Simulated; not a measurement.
# Pt(111) / 2 × (2 Ir(111), 2 Pt(111)) / Pt(111): do interface resistances add?

Do coherent reflections add up in Pt(111) / 2 × (2 Ir(111), 2 Pt(111)) / Pt(111)?

Program: an electronic-structure code. Level of theory: plane-wave DFT, PBE, PAW files; ballistic transport by layer matching (Landauer), zero bias. Results are calculated unless marked as measured.

## (1) Starting point

The cell holds 14 atoms: 10 Pt and 4 Ir. Cell: a = 2.773 Å, b = 2.773 Å, c = 31.182 Å, α = 87.5°, β = 92.5°, γ = 120.0°. It derives from Pt and Ir. Regions: lead, 8 atoms (8 Pt); films, 6 atoms (4 Ir and 2 Pt). The structure is stacked along c, and the current runs across the ab planes.

## (2) With 2 films

The film is laid into the lead at the lead's in-plane lattice, and the cell closes on the lead's own image. The mesh across the current, 30×30, is finer than the density's, because channels open and close sharply across the zone. Energies from -1 to 1 eV in steps of 0.036 eV cover the slope of the Fermi function at 300 K, so the program can form a conductance.

The input, input.yaml:

```yaml
crystal:
  lattice:
    - [2.7731313745, 0.0, 0.0]
    - [-1.3865656872, 2.4016022183, 0.0]
    - [-1.3865656872, 0.8005340728, 31.1405587536]
  atoms:
    - { symbol: Pt, position: [0.0121184525, 0.9878815475, 0.0363553574] }
    - { symbol: Pt, position: [0.3696886907, 0.6303113093, 0.1090660722] }
    - { symbol: Pt, position: [0.727258929, 0.272741071, 0.181776787] }
    - { symbol: Pt, position: [0.0848291672, 0.9151708328, 0.2544875017] }
    - { symbol: Ir, position: [0.4416514886, 0.5583485114, 0.3249544657] }
    - { symbol: Ir, position: [0.7977258929, 0.2022741071, 0.3931776787] }
    - { symbol: Pt, position: [0.1545482142, 0.8454517858, 0.4636446426] }
    - { symbol: Pt, position: [0.5121184525, 0.4878815475, 0.5363553574] }
    - { symbol: Ir, position: [0.8689407738, 0.1310592262, 0.6068223213] }
    - { symbol: Ir, position: [0.2250151781, 0.7749848219, 0.6750455343] }
    - { symbol: Pt, position: [0.5818374994, 0.4181625006, 0.7455124983] }
    - { symbol: Pt, position: [0.9394077377, 0.0605922623, 0.818223213] }
    - { symbol: Pt, position: [0.2969779759, 0.7030220241, 0.8909339278] }
    - { symbol: Pt, position: [0.6545482142, 0.3454517858, 0.9636446426] }
kpoints:
  mp_grid: { grid: [15, 15, 1] }
hamiltonian:
  xc: pbe
scf:
  occupations: { method: fermi_dirac, width: 0.1 }
output:
  transmission: { leads: [[0, 1]], kmesh: [30, 30], e_range: [-1.0, 1.0], de: 0.036 }
  write_potential: true
  write_density: true
  volumetric_format: npy
  elf: true
```

On the command line:

```console
$ dft run input.yaml --threads 4 --pin off --max-ram 8192MiB --backend cpu --events-out ev --progress --plain --runs-dir out
```

Numbers of over 12 decimals in the logs are rounded to 6 here.

Log:

```text
Warning: crystal.symmetry: narrowed to the stabiliser of the k-point mesh — unitary ops 12 → 4; excluded 8 operations that carry a point of the 15×15×1 mesh (shift [0, 0, 0]) off the mesh (the run samples exactly the mesh kpoints.mp_grid names, as under crystal.symmetry.detect: false, and its converged state has the mesh's symmetry, not the crystal's; ε∞, the Born charges and the force constants of a linear response (`dielectric:` by the response, `phonons.method: dfpt`) are averaged over those of the crystal's operations that the state keeps within a tolerance, where `mesh_tensors`, `unaveraged_element` or `gamma_mean_max_change_ev_ang2` stands beside them; [rest of the remark cut]
Engine: dft, aarch64-unknown-linux-gnu
Pseudopotentials: kind: paw
Pseudopotential: Pt, paw, valence charge 18, recommended cutoff 420 eV (normal), Pt.paw
Pseudopotential: Ir, paw, valence charge 17, recommended cutoff 420 eV (normal), Ir.paw
Functional definition: PBE
  parameter kappa = 0.804
  parameter beta = 0.066725
  exchange = pbe_x(kappa = kappa, mu = beta*pi^2/3)
  correlation = pbe_c(beta = beta)
Crystal: 14 atoms, lattice volume = 207.395 Å³
Basis set: ecut = 420 eV, 4077 PW (Γ)
Bands: 149, of which v1, the nominal top of the filled ones, is band 124 counted from 1 (123 counted from 0)
Symmetry: 4 space group operations
k-points: 64 of 225
Non-local potential: Pt, projectors of the file, l = 0: 3, l = 1: 2, l = 2: 2, l = 3: 1
Non-local potential: Ir, projectors of the file, l = 0: 3, l = 1: 2, l = 2: 2, l = 3: 1
PAW form: soft (Blöchl's): semilocal exchange-correlation on the pseudo side does not see the compensation charge
PAW one-centre angular grid: Pt, 590 points (default); XC on 64 Gauss nodes
PAW one-centre angular grid: Ir, 590 points (default); XC on 64 Gauss nodes
Initial density: superposition of atomic densities (neutral atoms: chi_scale 0, normalization atom), corrected by the library's trained network
Initial wavefunctions: pseudopotential atomic-orbital guess
Functional: x = pbe(κ = 0.804, μ = 0.219515), c = pbe(β = 0.066725)
SCF iter   1: F=—  HF=-172971.348436 eV  |F-HF|=—  |Δ(HF+E_count)|=         —  Δρ=1.66e-2  dr2=3.44e1  ethr=1.77e-3  ⟨swp⟩=5.2  Hψ=31352  notcnv=0  defer=405
preconditioner: auto → Kerker (q_TF=auto, 2.811 Å⁻¹)  [metal: Δε(μ)=0.002 eV  Ē_g=8.363 eV  σ=0.100 eV  W_gap=0.01  n_scr=86 (ndim 8)  ℏωp=30.1 eV  f_vac=0.000  D(μ)=18.05/eV (n_scr^D=218)]
SCF iter   2: F=—  HF=-172971.291276 eV  |F-HF|=—  |Δ(HF+E_count)|=   5.72e-2  Δρ=8.23e-3  dr2=1.15e1  ethr=1.77e-3  ⟨swp⟩=1.0  Hψ=11008  notcnv=0  defer=405
SCF iter   3: F=—  HF=-172971.260253 eV  |F-HF|=—  |Δ(HF+E_count)|=   3.10e-2  Δρ=1.30e-3  dr2=3.66e-1  ethr=1.77e-3  ⟨swp⟩=1.0  Hψ=8975  notcnv=0  defer=405
SCF iter   4: F=—  HF=-172971.256704 eV  |F-HF|=—  |Δ(HF+E_count)|=   3.55e-3  Δρ=4.20e-4  dr2=3.84e-2  ethr=1.48e-4  ⟨swp⟩=1.0  Hψ=8975  notcnv=0  defer=436
SCF iter   5: F=—  HF=-172971.256554 eV  |F-HF|=—  |Δ(HF+E_count)|=   1.50e-4  Δρ=1.72e-4  dr2=9.06e-4  ethr=1.55e-5  ⟨swp⟩=1.0  Hψ=8975  notcnv=0  defer=436
SCF iter   6: F=—  HF=-172971.256552 eV  |F-HF|=—  |Δ(HF+E_count)|=   2.21e-6  Δρ=2.89e-5  dr2=5.07e-6  ethr=3.65e-7  ⟨swp⟩=1.0  Hψ=8975  notcnv=0  defer=436
SCF iter   7: F=—  HF=-172971.257155 eV  |F-HF|=—  |Δ(HF+E_count)|=   6.03e-4  Δρ=8.41e-6  dr2=4.91e-6  ethr=2.04e-9  ⟨swp⟩=1.6  Hψ=9662  notcnv=0  defer=436
SCF iter   8: F=—  HF=-172971.257155 eV  |F-HF|=—  |Δ(HF+E_count)|=   2.17e-8  Δρ=3.28e-6  dr2=7.90e-7  ethr=1.98e-9  ⟨swp⟩=1.0  Hψ=8975  notcnv=0  defer=436
SCF iter   9: F=-172971.257155 eV  HF=-172971.257155 eV  |F-HF|=1.45e-8  |Δ(HF+E_count)|=   6.40e-9  Δρ=6.38e-7  dr2=1.50e-8  ethr=4.03e-11  ⟨swp⟩=6.9  Hψ=24701  notcnv=0
SCF 1 converged in 9 iterations: F = -172971.257155 eV  dr2 = 1.50e-8
  greatest PAW one-centre occupation: 1.000 electrons in one spin orbital (limit 2), on the Pt atom at site 10 (counted from 0), in its partial waves of l = 0
transmission: 1398 of 13978 steps passed
transmission: 2796 of 13978 steps passed
[...]
transmission: 13978 of 13978 steps passed
SCF converged after 9 iterations
Free energy (F): -172971.257155 eV
Harris-Foulkes:  -172971.257155 eV  (|F-HF|=1.45e-8)
Internal energy: -172970.619419 eV  (E = F + TS)
E sigma→0 (E₀):  -172970.938287 eV
Entropy (-TS):   -0.637735 eV (-45.553 meV/atom)
Fermi energy:    24.107937 eV
--- Per-component energies (eV) ---
  E_band       = -1613.594196
  E_kinetic    = 8878.760632
  E_local      = -18876.076764  (includes V_loc(G=0)·N_el)
  E_nonlocal   = 2287.870600
  E_hartree    = 7072.099878
  E_xc         = -3694.808747
  E_vxc        = -4235.834188  (∫ρ·V_xc dr)
  E_paw        = -131433.852630  (= ΣΔE_a)
  E_vpaw       = -3812.517046  (= ΣTr[D̂ρ^β])
  E_aug_tail   = 0.002259  (compensation charges beyond the density's cutoff)
  E_ewald      = -37204.614647
  E_smearing   = -0.637735  (= −TS)
  E_closure    = 0.000000  (closes the sum)
  Σ components = -172971.257155   (vs F -172971.257155, Δ=0.00e0)
--- Band table (eV; the first three rows and the last of 64) ---
  k-point 0: bands = [... 120 lower, 22.6748, 22.6781, 22.6783, 22.7850, 22.8008, 22.9243, 22.9249, 22.9564, ... 21 higher]
  k-point 1: bands = [... 120 lower, 22.5750, 22.6470, 22.6697, 22.7262, 22.7704, 22.8588, 22.9181, 22.9533, ... 21 higher]
  k-point 2: bands = [... 120 lower, 22.5592, 22.5927, 22.8003, 22.8071, 22.8549, 22.9969, 23.0821, 23.1885, ... 21 higher]
  k-point 63: bands = [... 120 lower, 24.4806, 24.5703, 24.6372, 24.7983, 24.8113, 24.8425, 25.1066, 25.1950, ... 21 higher]
--- Transmission ---
  basis      : 61 plane waves across, 58 finite elements along
  points     : 241, standing for a mesh of 30 x 30
  filling    : by the input's occupations and mesh, since the crystals that have channels conduct as metals do. If one of these is a semiconductor, that mesh has misplaced its level
  energies   : 56 from -1.000000 to 0.980000 eV about the Fermi level, 0.036000 eV apart; the leads are filled to 0.000000 eV, and channels, transmission and decay are at 0.008000 eV
  crystal 0  : Pt1, at the sites [0, 1], period 2.2643 Å, over 18.11 Å; its Hamiltonian steps by up to 2.6 meV
    offset         : up to 0.0000 Å between an atom of the period and one for which it stands
    filled         : 12.7 meV over the level at which it is neutral
    channels       : 1.781111e0 a spin
    conductance    : 2.0186e15 S/m² at 300 K; may be off by some 0.0 % by where its bands' edges are placed, 2.9 % from the k-mesh, 1.9 % from the distance to neutral
    slowest decay  : 0.0600 /Å at (0.3667, 0.3333)
  junction   : crystal 0 to crystal 0, 0.70 to 29.57 Å
    transmission   : 8.581821e-1 a spin
    conductance    : 9.8915e14 S/m² at 300 K (9.3371e14 on every other point, 9.8360e14 on every other energy)
    error estimate : 0.6 % from the energy spacing and 0.4 % from band edges of the leads and from resonances (wavevectors taken as independent; lower de), 5.3 % from the k-mesh, 2.5 % from the steps of its leads' Hamiltonians or their offsets (lay more layers), 0.6 % from the distance to neutral
    resistance     : 5.1559e-4 Ω µm² beyond half of each lead's own
```

Elapsed: 7.3 min, on 4 threads of Arm Neoverse V2, shared host; peak memory 1.7 GiB.

In the SCF lines HF is the Harris–Foulkes energy and dr2 the Hartree energy of the density residual, in eV; the loop may stop once dr2 is under the threshold and the program's other checks hold. Hψ counts applications of the Hamiltonian.

This step gave:

- free energy: -172971.2572 eV
- energy at zero smearing: -172970.9383 eV
- Fermi energy: 24.11 eV
- cell area: 6.660 Å²
- step of the lead's potential: 2.6 meV
- ballistic conductance of the lead: 2.02e15 S/m²
- estimated errors of the lead's conductance: 0, 2.9, 1.9 % (band edges, k-mesh, distance from neutral)
- lead conductance per cell: 1.735 G₀
- conductance of the junction: 9.89e14 S/m²
- junction conductance per cell: 0.8502 G₀
- estimated errors of the junction's conductance: 0.6, 0.4, 5.3, 2.5, 0.6 % (energy step, band edges, k-mesh, leads' steps, distance from neutral)
- area resistance that the stack adds (contact term taken off, spin by spin): 0.5156 fΩ m²

Per spin. Transmission, zone mean against energy, zero at the Fermi level:

energy (eV), transmission, zone mean and a bar from the least value:
```
   -1.000       1.04 ##############################
   -0.964       1.03 #############################
   -0.892       1.00 ###########################
   -0.856       1.00 ###########################
   -0.784       1.01 ############################
   -0.748       1.02 #############################
   -0.676       0.97 ##########################
   -0.640       0.98 ###########################
   -0.568       1.00 ###########################
   -0.532       1.01 ############################
   -0.460       0.98 ###########################
   -0.424       0.96 #########################
   -0.352       0.94 #########################
   -0.316       0.94 ########################
   -0.244       0.96 #########################
   -0.208       1.00 ###########################
   -0.172       1.00 ############################
   -0.136       0.98 ##########################
   -0.100       0.96 ##########################
   -0.028       0.84 ###################
    0.008       0.86 ####################
    0.080       0.80 #################
    0.116       0.76 ##############
    0.188       0.70 ###########
    0.224       0.68 ##########
    0.296       0.67 #########
    0.332       0.64 ########
    0.404       0.57 ####
    0.440       0.55 ###
    0.512       0.50 
    0.548       0.53 ##
    0.620       0.54 ##
    0.656       0.55 ###
    0.728       0.56 ####
    0.764       0.57 ####
    0.836       0.60 ######
    0.872       0.62 #######
    0.944       0.62 #######
    0.980       0.62 #######
```

Per spin. Table of open channels, zone mean, lead by energy, zero at the Fermi level:

| energy (eV) | open channels, zone mean, lead |
| --- | --- |
| -1.000 | 1.58 |
| -0.892 | 1.55 |
| -0.820 | 1.63 |
| -0.712 | 1.63 |
| -0.640 | 1.63 |
| -0.532 | 1.77 |
| -0.424 | 1.73 |
| -0.352 | 1.79 |
| -0.244 | 1.98 |
| -0.136 | 2.04 |
| -0.064 | 1.89 |
| 0.008 | 1.78 |
| 0.044 | 1.56 |
| 0.116 | 1.39 |
| 0.224 | 1.18 |
| 0.332 | 0.99 |
| 0.404 | 0.883 |
| 0.512 | 0.623 |
| 0.620 | 0.657 |
| 0.692 | 0.67 |
| 0.800 | 0.737 |
| 0.872 | 0.697 |
| 0.980 | 0.697 |

Transmission over k1 and k2. At 0.0080 eV from the Fermi level.

Values, 12 rows by 16 columns, each cell a mean:
```
0.74 0.87 1.06 1.18 1.20 1.19 1.10 0.84 0.87 0.50 0.60 0.80 0.88 0.94 0.68 0.33
1.11 1.02 1.21 1.15 0.58 0.44 0.69 1.04 1.30 1.02 1.04 0.80 0.55 0.18 0.45 0.92
1.01 1.22 0.95 1.00 1.00 0.80 0.74 0.98 1.06 0.98 1.03 1.13 0.88 0.63 0.59 0.89
1.04 1.09 0.56 0.70 0.89 0.94 0.71 0.85 1.01 0.74 0.53 0.79 1.17 1.01 0.60 0.89
1.09 1.04 0.77 0.74 0.63 0.80 0.93 0.70 0.88 0.71 0.70 0.60 0.90 1.12 0.99 0.40
0.74 1.03 1.23 1.11 0.97 0.94 0.82 0.18 0.16 0.70 0.92 0.99 1.03 1.27 1.04 0.69
0.54 0.68 1.02 1.08 0.89 0.83 0.80 0.65 0.30 0.47 0.90 0.80 0.87 0.91 1.06 0.85
0.96 0.56 1.04 1.17 0.69 0.56 0.67 0.85 0.95 0.86 0.96 0.77 0.69 0.47 0.82 1.27
0.94 0.74 0.72 0.96 1.16 0.84 0.62 0.99 1.02 0.69 0.68 0.96 0.99 0.57 0.67 1.41
0.97 0.93 0.19 0.57 0.94 1.15 1.11 1.06 1.26 0.76 0.54 0.55 0.91 1.26 1.10 1.18
0.95 0.53 0.48 0.56 0.64 0.68 0.94 0.84 1.12 1.07 0.91 0.82 1.04 1.08 1.09 0.92
0.54 0.63 1.00 0.94 0.92 0.92 0.74 0.47 0.83 0.90 1.18 1.19 1.12 1.10 1.01 0.70
```
Columns: k1 (b1) from -0.5 to 0.467; rows upwards: k2 (b2) from -0.5 to 0.467.

Valence density in the ca plane at fractional y = 0.061, with atoms of Pt and Ir within 0.2 Å of it. It is the smooth field of the valence electrons, not physical close to the nuclei.

Ten even steps from '0' (0 e/Å³) to '9' (11 e/Å³), each cell a mean:
```
65100000000001000011100000000134200000000000
21000000000133100000000000000257410000000000
00000000000245300000000000000256410000000000
00000000000144200000000000000123100001000000
00000000000011000012100000000000000123200000
33100000000000000146410000000000000145300000
86200000000000000267510000000000000134200000
97300000000000000145310000000001000011000000
```
Columns run along c (16.0 Å, from fractional 0.03 to 0.55 of the cell), rows up along a (2.8 Å). Atoms in or near the plane, at fractional coordinates: Pt at (0.04, 0.01).

Electrostatic potential energy in the ca plane at fractional y = 0.061, with atoms of Pt and Ir within 0.2 Å of it. With pseudopotentials it is smooth inside the atoms' cores, unlike the true potential.

Values in eV, 5 rows by 16 columns, each cell a mean:
```
-23  22  23  25   3  13  10  11  24  22   7 -30  16  21  25  25
 17  24  18  21 -26  -2  24  24  24  22   2 -36  15  21  25  24
 19  24  19  22 -13   7  13  11  24  22  16  -4  18  -8  18  21
-18  22  23  25  19  22 -16 -21  22  22  24  22  15 -33  11  18
-39  19  24  26  24  23 -19 -21  22  22  22  10  18 -10  19  22
```
Columns run along c (16.0 Å, from fractional 0.03 to 0.55 of the cell; values clipped at the 3rd and 97th percentile), rows up along a (2.8 Å). Atoms in or near the plane, at fractional coordinates: Pt at (0.04, 0.01).

ELF in the ca plane at fractional y = 0.061, with atoms of Pt and Ir within 0.2 Å of it. It is the smooth field of the valence electrons, not physical close to the nuclei.

Ten even steps from '0' (0.15) to '9' (0.68), each cell a mean:
```
99521122101243222245421233322589732222100012
65311122112477532122211122232799942221100011
22111222122689732122100122232699942212100012
22101222122588632122211123232588523234311122
33211122111355322256532233221233222478632122
77421122100122122589842222211122222589732112
99621111000111112699842222211122222578632122
99721111000111122589842233221244223345421122
```
Columns run along c (16.0 Å, from fractional 0.03 to 0.55 of the cell), rows up along a (2.8 Å). Atoms in or near the plane, at fractional coordinates: Pt at (0.04, 0.01).

The lead's potential steps by 2.6 meV from period to period, small in itself. The program estimates the junction's conductance to 5.3 % from the k-mesh, 0.6 % from the leads' distance from neutral and 2.5 % from their steps.

By hand: 1/G − 1/G_lead = 1/0.9891 − 1/2.019 = 0.516 fΩ m² with G in 10¹⁵ S/m².

## (3) With 3 films, bilayers 3

The stack now holds 3 films; the k-mesh follows the cell, and the energies span -0.27 to 0.27 eV.

System of this step: Pt(111) / 3 × (2 Ir(111), 2 Pt(111)) / Pt(111). The cell holds 18 atoms: 12 Pt and 6 Ir. Its edges and angles: a = 2.773 Å, b = 2.773 Å, c = 39.918 Å, α = 90.0°, β = 90.0°, γ = 120.0°. It derives from Pt and Ir. Regions: lead, 8 atoms (8 Pt); films, 10 atoms (6 Ir and 4 Pt). The structure is stacked along c, and the current runs across the ab planes.

The input, input.yaml:

```yaml
crystal:
  lattice:
    - [2.7731313745, 0.0, 0.0]
    - [-1.3865656872, 2.4016022183, 0.0]
    - [0.0, 0.0, 39.9180812732]
  atoms:
    - { symbol: Pt, position: [0.0, 0.0, 0.0283612365] }
    - { symbol: Pt, position: [0.3333333333, 0.6666666667, 0.0850837094] }
    - { symbol: Pt, position: [0.6666666667, 0.3333333333, 0.1418061824] }
    - { symbol: Pt, position: [0.0, 0.0, 0.1985286554] }
    - { symbol: Ir, position: [0.3333333333, 0.6666666667, 0.2535007522] }
    - { symbol: Ir, position: [0.6666666667, 0.3333333333, 0.306722473] }
    - { symbol: Pt, position: [0.0, 0.0, 0.3616945698] }
    - { symbol: Pt, position: [0.3333333333, 0.6666666667, 0.4184170428] }
    - { symbol: Ir, position: [0.6666666667, 0.3333333333, 0.4733891396] }
    - { symbol: Ir, position: [0.0, 0.0, 0.5266108604] }
    - { symbol: Pt, position: [0.3333333333, 0.6666666667, 0.5815829572] }
    - { symbol: Pt, position: [0.6666666667, 0.3333333333, 0.6383054302] }
    - { symbol: Ir, position: [0.0, 0.0, 0.693277527] }
    - { symbol: Ir, position: [0.3333333333, 0.6666666667, 0.7464992478] }
    - { symbol: Pt, position: [0.6666666667, 0.3333333333, 0.8014713446] }
    - { symbol: Pt, position: [0.0, 0.0, 0.8581938176] }
    - { symbol: Pt, position: [0.3333333333, 0.6666666667, 0.9149162906] }
    - { symbol: Pt, position: [0.6666666667, 0.3333333333, 0.9716387635] }
kpoints:
  mp_grid: { grid: [15, 15, 1] }
hamiltonian:
  xc: pbe
scf:
  occupations: { method: fermi_dirac, width: 0.1 }
output:
  transmission:
    leads: [[0, 1]]
    kmesh: [30, 30]
    e_range: [-0.27, 0.27]
    de: 0.036
  write_potential: true
  write_density: true
  volumetric_format: npy
```

Log:

```text
[...]
Crystal: 18 atoms, lattice volume = 265.853 Å³
Basis set: ecut = 420 eV, 5245 PW (Γ)
Bands: 191, of which v1, the nominal top of the filled ones, is band 159 counted from 1 (158 counted from 0)
Symmetry: 12 space group operations
[...]
k-points: 27 of 225
[...]
--- Transmission ---
  basis      : 61 plane waves across, 74 finite elements along
  points     : 91, standing for a mesh of 30 x 30
[...]
filled         : 13.0 meV over the level at which it is neutral
    channels       : 1.678889e0 a spin
[...]
slowest decay  : 0.0212 /Å at (0.3667, 0.2667)
  junction   : crystal 0 to crystal 0, 0.70 to 38.35 Å
    transmission   : 8.253891e-1 a spin
[...]
resistance     : 5.7056e-4 Ω µm² beyond half of each lead's own
[key lines of the parts left out:]
SCF converged after 9 iterations
Free energy (F): -221887.783862 eV
Fermi energy:    24.225219 eV
```

It took 2.4 min on 4 threads; peak memory 1.7 GiB.

This step gave:

```
free energy                                                                : -221887.7839 eV
energy at zero smearing                                                    : -221887.3799 eV
Fermi energy                                                               : 24.23 eV
step of the lead's potential                                               : 2.5 meV
lead conductance per cell                                                  : 1.734 G₀
conductance of the junction                                                : 9.38e14 S/m²
junction conductance per cell                                              : 0.8061 G₀
estimated errors of the junction's conductance                             : 0.1, 0.9, 4.8, 2.8, 0.4 % (energy step, band edges, k-mesh, leads' steps, distance from neutral)
area resistance that the stack adds (contact term taken off, spin by spin) : 0.5706 fΩ m²
```

Per spin. Table of transmission, zone mean by energy, zero at the Fermi level:

| energy (eV) | transmission, zone mean |
| --- | --- |
| -0.270 | 0.866 |
| -0.234 | 0.922 |
| -0.198 | 0.955 |
| -0.162 | 0.995 |
| -0.126 | 0.948 |
| -0.090 | 0.926 |
| -0.054 | 0.793 |
| -0.018 | 0.787 |
| 0.018 | 0.825 |
| 0.054 | 0.781 |
| 0.090 | 0.765 |
| 0.126 | 0.729 |
| 0.162 | 0.712 |
| 0.198 | 0.686 |
| 0.234 | 0.683 |
| 0.270 | 0.661 |

The conductance of the junction is 9.4e14 S/m², 5.2 % under the 9.9e14 S/m² of the last finished run, within the error estimates, leads' steps apart, of 5.3 and 4.8 %.

(Part 1 of 2 ends here.)

[Logs are printed without paths, hosts, clocks, repeated set-up lines and the standing remarks that a program may print on its own settings, such as how far it seeks lower states.]

[Hosts, paths, dates, database ids (printed as entryN), source tags and the programs' standing remarks are cut or masked in the printed files.]
